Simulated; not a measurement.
# KF in MgS: predicting the transmission of holes through a thicker layer

**Method.** Plane waves with PAW datasets, PBEsol. A layer of KF (rock salt 001) is set into MgS (rock salt 001), which serves as both leads, on a net of side 3.765 Å (strains of +1.8 and −1.8 % against typed lattice constants near PBE's; against this functional's own they differ, even in sign), with spacings from relaxations of each crystal; the joins are as laid, not relaxed. T is the transmission of one spin for holes 0.15 eV into the lead's valence band (from the first grid energy with a channel), at the zone centre across the current, summed over the channels open there; d is the cell's length less the lead's stretch. The valence offset, layer less lead, is −2.59 eV between the band edges, whatever their valley.

The runs shown:

```tsv
stack (planes)	d (Å)	T
MgS 7 / KF 1	2.60	0.0306
MgS 7 / KF 3	7.90	8.01e−5
MgS 7 / KF 4	10.55	6.24e−6
```

Q: A further stack, MgS 7 / KF 6, has d = 15.85 Å. Fit T ∝ exp(−βd) to the rows shown and predict its T.

**Worked fit.** Take y = ln T: −3.49, −9.43 and −11.98. The means are d = 7.02 Å and y = −8.30; Σ(Δd Δy) = −35.28 and Σ(Δd)² = 32.77, so the slope is −1.076 Å⁻¹ (β = 1.076 Å⁻¹). At d = 15.85 Å, y = −8.30 − 1.076 × 8.83 = −17.81, or T = 1.84e−8.

Check: The run gave T = 4.61e−8. The prediction is 0.4 times that, too low by a factor of 2.5. Step by step the slopes are 1.12, 0.96 and 0.93 Å⁻¹, falling with thickness. How much of this is a real bend and how much error of the rows wasn't traced.

Caveats: The energy is tied to a grid of 0.07 eV, and to each cell's own Fermi level, so its depth in the band drifts by up to a step between stacks, which bends ln T. Semilocal functionals make gaps too small, often by an eV or more, which enters masses, offsets and β. No spin-orbit coupling. Series are chosen for lead steps under 40 meV (30 for wells), a barrier that blocks and a steady trend in the rows shown; the data set holds 236 series of this kind, and not all pass.

Wall times in the study that this comes from, which may hold more runs than are used here (PBEsol), all on 4 threads of Arm Neoverse V2, shared host:

| run | formula | atoms | k-mesh | cutoff | runs | wall time |
| --- | --- | --- | --- | --- | --- | --- |
| cell relaxation | KF | 4 | 6×6×4 | 420 eV | 1 | 3.3 s |
| SCF and bands | KF | 4 | 6×6×6 | 420 eV | 1 | 1.9 s |
| cell relaxation | MgS | 4 | 6×6×6 | 420 eV | 1 | 2.5 s |
| SCF and bands | MgS | 4 | 6×6×6 | 420 eV | 1 | 2 s |
| SCF and transmission | KMg7S7F | 16 | 6×6×1 | 420 eV | 1 | 7.5 s |
| SCF and transmission | K3Mg7S7F3 | 20 | 6×6×1 | 420 eV | 1 | 11 s |
| SCF and transmission | K4Mg7S7F4 | 22 | 6×6×1 | 420 eV | 1 | 14 s |
| SCF, transmission and DOS | K6Mg7S7F6 | 26 | 6×6×1 | 420 eV | 2 | 21 s each |
| align-bands (post-processing) | K6Mg7S7F6 | 26 | – | – | 1 | 0.07 s |
| relaxation of atoms | K6Mg7S7F6 | 26 | 6×6×1 | 420 eV | 1 | 44 s |

[Logs are printed without paths, hosts, clocks, repeated set-up lines and the standing remarks that a program may print on its own settings, such as how far it seeks lower states.]
